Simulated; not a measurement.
# SrO (Fm-3m):V_O, thermodynamic levels from a 54-atom cell

Aim: at which Fermi levels does V_O in SrO (Fm-3m) change its charge? The model is a cell of 54 host atoms with 1 O taken out.

Main program and level: unnamed code; place-levels on r2SCAN runs: charge-transition levels and formation energies with image-charge correction and potential alignment at the atomic sites; PAW set soft_1.

## (1) The starting structure

The cell holds 53 atoms: 27 Sr and 26 O. Its edges and angles: a = 10.618 Å, b = 10.618 Å, c = 10.618 Å, α = 60.0°, β = 60.0°, γ = 60.0°. It derives from SrO (space group Fm-3m). Nearest the centre at fractional (0.667, 0.667, 0.333): Sr27 at 2.50 Å, Sr31 at 2.50 Å, Sr43 at 2.50 Å, Sr33 at 2.50 Å, Sr49 at 2.50 Å, Sr45 at 2.50 Å, O36 at 3.54 Å, O48 at 3.54 Å.

Coordinates:

```xyz
53
Lattice="0.0000 7.5082 7.5082 7.5082 0.0000 7.5082 7.5082 7.5082 0.0000" Properties=species:S:1:pos:R:3 pbc="T T T"
Sr    2.5027    2.5027    2.5027
O     0.0000    0.0000    0.0000
Sr    5.0055    5.0055    2.5027
O     2.5027    2.5027    0.0000
Sr    7.5082    7.5082    2.5027
O     5.0055    5.0055    0.0000
Sr    5.0055    2.5027    5.0055
O     2.5027    0.0000    2.5027
Sr    7.5082    5.0055    5.0055
O     5.0055    2.5027    2.5027
Sr   10.0109    7.5082    5.0055
O     7.5082    5.0055    2.5027
Sr    7.5082    2.5027    7.5082
O     5.0055    0.0000    5.0055
Sr   10.0109    5.0055    7.5082
O     7.5082    2.5027    5.0055
Sr   12.5137    7.5082    7.5082
O    10.0109    5.0055    5.0055
Sr    2.5027    5.0055    5.0055
O     0.0000    2.5027    2.5027
Sr    5.0055    7.5082    5.0055
O     2.5027    5.0055    2.5027
Sr    7.5082   10.0109    5.0055
O     5.0055    7.5082    2.5027
Sr    5.0055    5.0055    7.5082
O     2.5027    2.5027    5.0055
Sr    7.5082    7.5082    7.5082
O     5.0055    5.0055    5.0055
Sr   10.0109   10.0109    7.5082
O     7.5082    7.5082    5.0055
Sr    7.5082    5.0055   10.0109
O     5.0055    2.5027    7.5082
Sr   10.0109    7.5082   10.0109
O     7.5082    5.0055    7.5082
Sr   12.5137   10.0109   10.0109
O    10.0109    7.5082    7.5082
Sr    2.5027    7.5082    7.5082
O     0.0000    5.0055    5.0055
Sr    5.0055   10.0109    7.5082
O     2.5027    7.5082    5.0055
Sr    7.5082   12.5137    7.5082
O     5.0055   10.0109    5.0055
Sr    5.0055    7.5082   10.0109
O     2.5027    5.0055    7.5082
Sr    7.5082   10.0109   10.0109
O     5.0055    7.5082    7.5082
Sr   10.0109   12.5137   10.0109
O     7.5082   10.0109    7.5082
Sr    7.5082    7.5082   12.5137
O     5.0055    5.0055   10.0109
Sr   10.0109   10.0109   12.5137
Sr   12.5137   12.5137   12.5137
O    10.0109   10.0109   10.0109
```

Screening for the image-charge correction: ε∞ = 3.86, ε0 = 21.43, computed on the host (DFPT, PBEsol, on the r2SCAN cell), and a cell off the functional's own equilibrium shifts the ionic part.

The relaxed host is scaled by −3.0 % along all axes; the dielectric constants are those of the unstrained host.

The cell's shortest repeat is 10.6 Å.

## (2) The runs of each charge state

A transition level is the Fermi level at which two charge states cost the same, so each charge needs its own total energy, at its own relaxed structure.

Each atom starts 0.05 Å or so off its site in a random direction: a symmetric start keeps its symmetry, and would miss off-centre moves and Jahn–Teller distortions. Forces are taken at one point at (¼, ¼, ¼). The cell holds 1 electron more than the neutral one, with a uniform background that keeps it neutral on the whole. The electron count is odd, so at least one spin is unpaired; this run locks the moment at 1 μB.

The sampling was tested on the host first: at the k-points planned (1x1x1 shifted 0.25 0.25 0.25) its energy lies 0.004 eV an atom from the dense-mesh value, under the bound of 0.02 eV set for this test; that bounds the host's error, not the defect's.

One of the inputs; charge, spin and start change from state to state.

File qm1_M1.relax/input.yaml:

```yaml
crystal:
  lattice:
    - [0.0, 2.5027319, 2.5027319]
    - [2.5027319, 0.0, 2.5027319]
    - [2.5027319, 2.5027319, 0.0]
  atoms:
    - { symbol: Sr, position: [0.5, 0.5, 0.5] }
    - { symbol: O, position: [0.0, 0.0, 0.0] }
  supercell: [3, 3, 3]
  defects: [{ vacancy: 51 }]
total_charge: -1
basis:
  ecutwfc: 500
  xc_grid: 2
hamiltonian:
  xc: r2scan
  pseudopotentials: { kind: paw, paw: { folder: soft_1 } }
kpoints:
  mp_grid: { grid: [1, 1, 1], shift: [0.25, 0.25, 0.25] }
magnetization:
  spin_polarized: true
  initial_magnetization: 1
  spin_locking: { lock_magnetization: hard }
scf:
  occupations: { method: fixed }
  max_iter: 60
output:
  forces: true
  charged_corrections: { epsilon: 3.86, static_epsilon: 21.43 }
relax:
  f_tol: 0.02
  max_steps: 80
  random_displacement: { amplitude: 0.05, seed: 1545 }
checkpoint:
  write: "../qm1_M1.relax.run"
  compress: false
  write_wavefunctions: true
  write_every: 100000
```

Command:

```console
$ dft run input.yaml --threads 4 --pin off --max-ram 15073MiB --backend cpu --events-out ev --progress --plain --runs-dir out
```

The relaxed structure is kept and the sampling changed to a 2×2×2 shifted mesh.

The run of this state that the levels use, under r2SCAN:

File qm1_M1.point/input.yaml:

```yaml
crystal:
  checkpoint: "../qm1_M1.relax.run"
  host: checkpoint
total_charge: -1
basis:
  ecutwfc: 500
  xc_grid: 2
hamiltonian:
  xc: r2scan
  pseudopotentials: { kind: paw, paw: { folder: soft_1 } }
kpoints:
  mp_grid: { grid: [2, 2, 2], shift: [0.5, 0.5, 0.5] }
magnetization:
  spin_polarized: true
  initial_magnetization: 1
  spin_locking: { lock_magnetization: hard }
scf:
  occupations: { method: fermi_dirac, width: 0.01 }
  max_iter: 60
output:
  forces: true
  eigenvalues: true
  charged_corrections:
    epsilon: 3.86
    static_epsilon: 21.43
    defect_position: [0.666667, 0.666667, 0.333333]
  eigenstates: { localisation: true }
  populations: true
  efg: {}
  band_densities: [{ bands: [v1, v1] }, { bands: [c1, c1] }]
  write_density: true
  write_potential: true
  volumetric_format: npy
  elf: true
checkpoint:
  read: "../qm1_M1.relax.run"
  write: "../qm1_M1.point.run"
  compress: false
  write_wavefunctions: false
  write_every: 100000
```

Relaxations under r2SCAN at one point at (¼, ¼, ¼); times on 4 threads of Arm Neoverse V2, shared host:

```
charge  moment (μB)  occupations    outcome  steps  largest displacement against the far atoms (Å)     time
    −1            1        fixed  converged      5                                            0.05  3.5 min
     0            0        fixed  converged      5                                            0.04     87 s
    +1            1        fixed  converged      5                                            0.08  2.7 min
    +2            0        fixed  converged      5                                            0.14     82 s
     0            2        fixed  converged      4                                            0.08  3.5 min
```

Single points under r2SCAN at a 2×2×2 shifted mesh; times on 4 threads of Arm Neoverse V2, shared host:

```
charge  moment (μB)  occupations    outcome     time
    −1            1  fermi-dirac  converged  4.2 min
     0            0  fermi-dirac  converged     97 s
    +1            1  fermi-dirac  converged  3.5 min
    +2            0  fermi-dirac  converged     91 s
     0            2  fermi-dirac  converged  4.2 min
```

Distances (Å) from the ideal centre to the nearest atoms after relaxation with r2SCAN:

```
charge  moment (μB)       1.       2.       3.       4.       5.       6.
    −1            1  Sr 2.55  Sr 2.55  Sr 2.55  Sr 2.55  Sr 2.55  Sr 2.55
     0            0  Sr 2.54  Sr 2.54  Sr 2.54  Sr 2.54  Sr 2.55  Sr 2.55
     0            2  Sr 2.57  Sr 2.58  Sr 2.58  Sr 2.58  Sr 2.58  Sr 2.58
    +1            1  Sr 2.58  Sr 2.58  Sr 2.58  Sr 2.58  Sr 2.59  Sr 2.59
    +2            0  Sr 2.64  Sr 2.64  Sr 2.65  Sr 2.65  Sr 2.65  Sr 2.65
```

## (3) place-levels, r2SCAN

A charged cell interacts with its images and the background, and its potential has another zero than the host's. place-levels removes the first by a point-charge model, screened by the static dielectric constant since the ions have relaxed around the charge, and the second by comparing potentials at atoms far from the defect.

The host is a run of the defect-free crystal in the same cutoffs, grids and k-points, so that basis and sampling errors cancel in part in the differences. Its band edges come from a run of the primitive cell that searches the zone for them. Chemical potentials are energies per atom of O (O2 molecule), run with the same functional and cutoff.

File levels.point.yaml:

```yaml
host:
  run: host.point.run
  levels_from: { run: edges.point.run }
states: [qm1_M1.point.run, q0.point.run, qp1_M1.point.run, qp2.point.run, q0_M2.point.run]
geometry_from:
  qm1_M1.point.run: qm1_M1.relax.run
  q0.point.run: q0.relax.run
  qp1_M1.point.run: qp1_M1.relax.run
  qp2.point.run: qp2.relax.run
  q0_M2.point.run: q0_M2.relax.run
chemical_potentials:
  O:
    energy: -565.989614
    dataset: <sha256 of the dataset>
epsilon: 3.86
static_epsilon: 21.43
vertical:
  - { from: qm1_M1.point.run, to: qm1_M1.point_neutral.run }
  - { from: qp1_M1.point.run, to: qp1_M1.point_neutral.run }
  - { from: qp2.point.run, to: qp2.point_neutral.run }
```

Command:

```console
$ dft place-levels levels.point.yaml -- --threads 4 --pin off --max-ram 15073MiB
```

Numbers of over 12 decimals in the logs are rounded to 6 here.

The program printed:

```text
[... repeated set-up lines and file paths are left out, and long positions are rounded to six places ...]
(+2/+1) 1.617 eV above the valence edge, 2.128 eV under the conduction edge
(+1/0) 3.522 eV above the valence edge, 0.223 eV under the conduction edge
(0/-1) 3.780 eV above the valence edge (+4.123 eV without the band-filling correction), in the conduction band
formation energy of charge +2: +2.149 eV with the Fermi level at the valence edge
formation energy of charge +1: +3.766 eV with the Fermi level at the valence edge
formation energy of charge 0: +7.288 eV with the Fermi level at the valence edge
formation energy of charge -1: +11.068 eV with the Fermi level at the valence edge
vertical -1 to 0: no energy, since no alignment is typed
  the change from vertical[0].from (qm1_M1.point.run) to vertical[0].to (qm1_M1.point_neutral.run): by its potential at epsilon 3.86 it is spread over the cell along a vector, with an rms radius of about 7.3 Å (4.2 4.2 4.2 Å across the planes of the cell's [...]
vertical +1 to 0: no energy, since no alignment is typed
  the change from vertical[1].from (qp1_M1.point.run) to vertical[1].to (qp1_M1.point_neutral.run): by its potential at epsilon 3.86 it stands at 0.667 0.666 0.333, with an rms radius of about 1.7 Å (1.0 1.0 1.0 Å across the planes of the cell's vectors); [...]
vertical +2 to 0: no energy, since no alignment is typed
  the change from vertical[2].from (qp2.point.run) to vertical[2].to (qp2.point_neutral.run): by its potential at epsilon 3.86 it stands at 0.666 0.667 0.333, with an rms radius of about 2.2 Å (1.3 1.3 1.3 Å across the planes of the cell's vectors); [...]
  edges by r2scan of host.levels_from (edges.point.run), its mesh sampled to repeats of 35.39 Å (the valence edge +0.092 eV and the conduction edge -0.249 eV from those of the host's own run), gap 3.745 eV; the host is sampled to repeats of 21.24 Å
  the defect's cells are sampled to repeats of 21.24 Å, like sampling
  charge +2: -110877.4755 eV with its correction of +0.359 eV, at epsilon 21.43, aligned at sites: -0.0257 eV, mean over 21 atomic sites at or beyond 5.31 Å from the defect at [0.6667, 0.6667, 0.3333], with -0.000000 for the charge's moments and without [...]
  charge +1: -110867.3056 eV with its correction of +0.047 eV, at epsilon 21.43, aligned at sites: -0.0559 eV, mean over 21 atomic sites at or beyond 5.31 Å from the defect at [0.6667, 0.6667, 0.3333], with +0.000000 for the charge's moments and without [...]
  charge 0: +0.000 eV for its dipole among its images, +0.000 omitted
  charge -1: -110842.5550 eV with its correction of +0.177 eV, at epsilon 21.43, aligned at sites: -0.0743 eV, mean over 21 atomic sites at or beyond 5.31 Å from the defect at [0.6667, 0.6667, 0.3333], with +0.000000 for the charge's moments and without [...]
  states[0] (qm1_M1.point.run): levels filled in part (TS 0.003 eV): its energy is of no whole electron's
  charge 0: states[4] (q0_M2.point.run) stands 0.407 eV higher, with a moment of 2.00 μB against 0.00
  states[4] (q0_M2.point.run): levels filled in part (TS 0.003 eV): its energy is of no whole electron's
  of states[3] (qp2.point.run): it parts from the run that its charge is read beside by 2 carriers, of which the mean alone is read, by its potential at epsilon 3.86, taken for that of held ions (one typed too small widens it): that is narrow, but one of them [...]
  of states[2] (qp1_M1.point.run): its alignment with the host at atomic sites is doubtful: the cell is too small to show whether the defect's potential has decayed: take a larger one; stability_check_not_made
  of states[1] (q0.point.run): its alignment with the host at atomic sites is doubtful: the cell is too small to show whether the defect's potential has decayed: take a larger one
  of states[0] (qm1_M1.point.run): it parts from the run at its places by a charge that spreads by about 4.2 Å along one vector (1.5 Å or more is wide), by its potential at epsilon 3.86, taken for that of held ions (one typed too small widens it), where the [...]
  of states[4] (q0_M2.point.run): its alignment with the host at atomic sites is doubtful: the cell is too small to show whether the defect's potential has decayed: take a larger one; [...]
  vertical[0].from (qm1_M1.point.run): levels filled in part (TS 0.003 eV): its energy is of no whole electron's
  of vertical[0].from (qm1_M1.point.run): its moments are held at its close (magnetization.spin_locking), by a field of 0.107 eV a Bohr magneton, and its energy and levels are of the state that this holds: a run that lets them go can end lower; [...]
  of vertical[1].from (qp1_M1.point.run): stability_check_not_made
  vertical[1].to (qp1_M1.point_neutral.run): levels filled in part (TS 0.003 eV): its energy is of no whole electron's
  of vertical[2].from (qp2.point.run): it parts from the run that its charge is read beside by 2 carriers, of which the mean alone is read, by its potential at epsilon 3.86, taken for that of held ions (one typed too small widens it): that is narrow, but one [...]
  vertical[2].to (qp2.point_neutral.run): levels filled in part (TS 0.016 eV): its energy is of no whole electron's
```

Run time: 0.46 s. Hardware: 4 threads of Arm Neoverse V2, shared host.

[end of part 1 of 2]

[Logs are printed without paths, hosts, clocks, repeated set-up lines and the standing remarks that a program may print on its own settings, such as how far it seeks lower states.]

[Hosts, paths, dates, database ids (printed as entryN), source tags and the programs' standing remarks are cut or masked in the printed files.]

[Where a table of states has a column of steps, it counts the stored structures, which are thinned; the runs took as many ionic steps or more.]

[A defect's name tells the site on which it was built; relaxed atoms can leave that site.]

[For some hosts the program warned that the k-mesh of the response run may be too coarse for force constants and the static dielectric constant; such warnings are not shown here.]
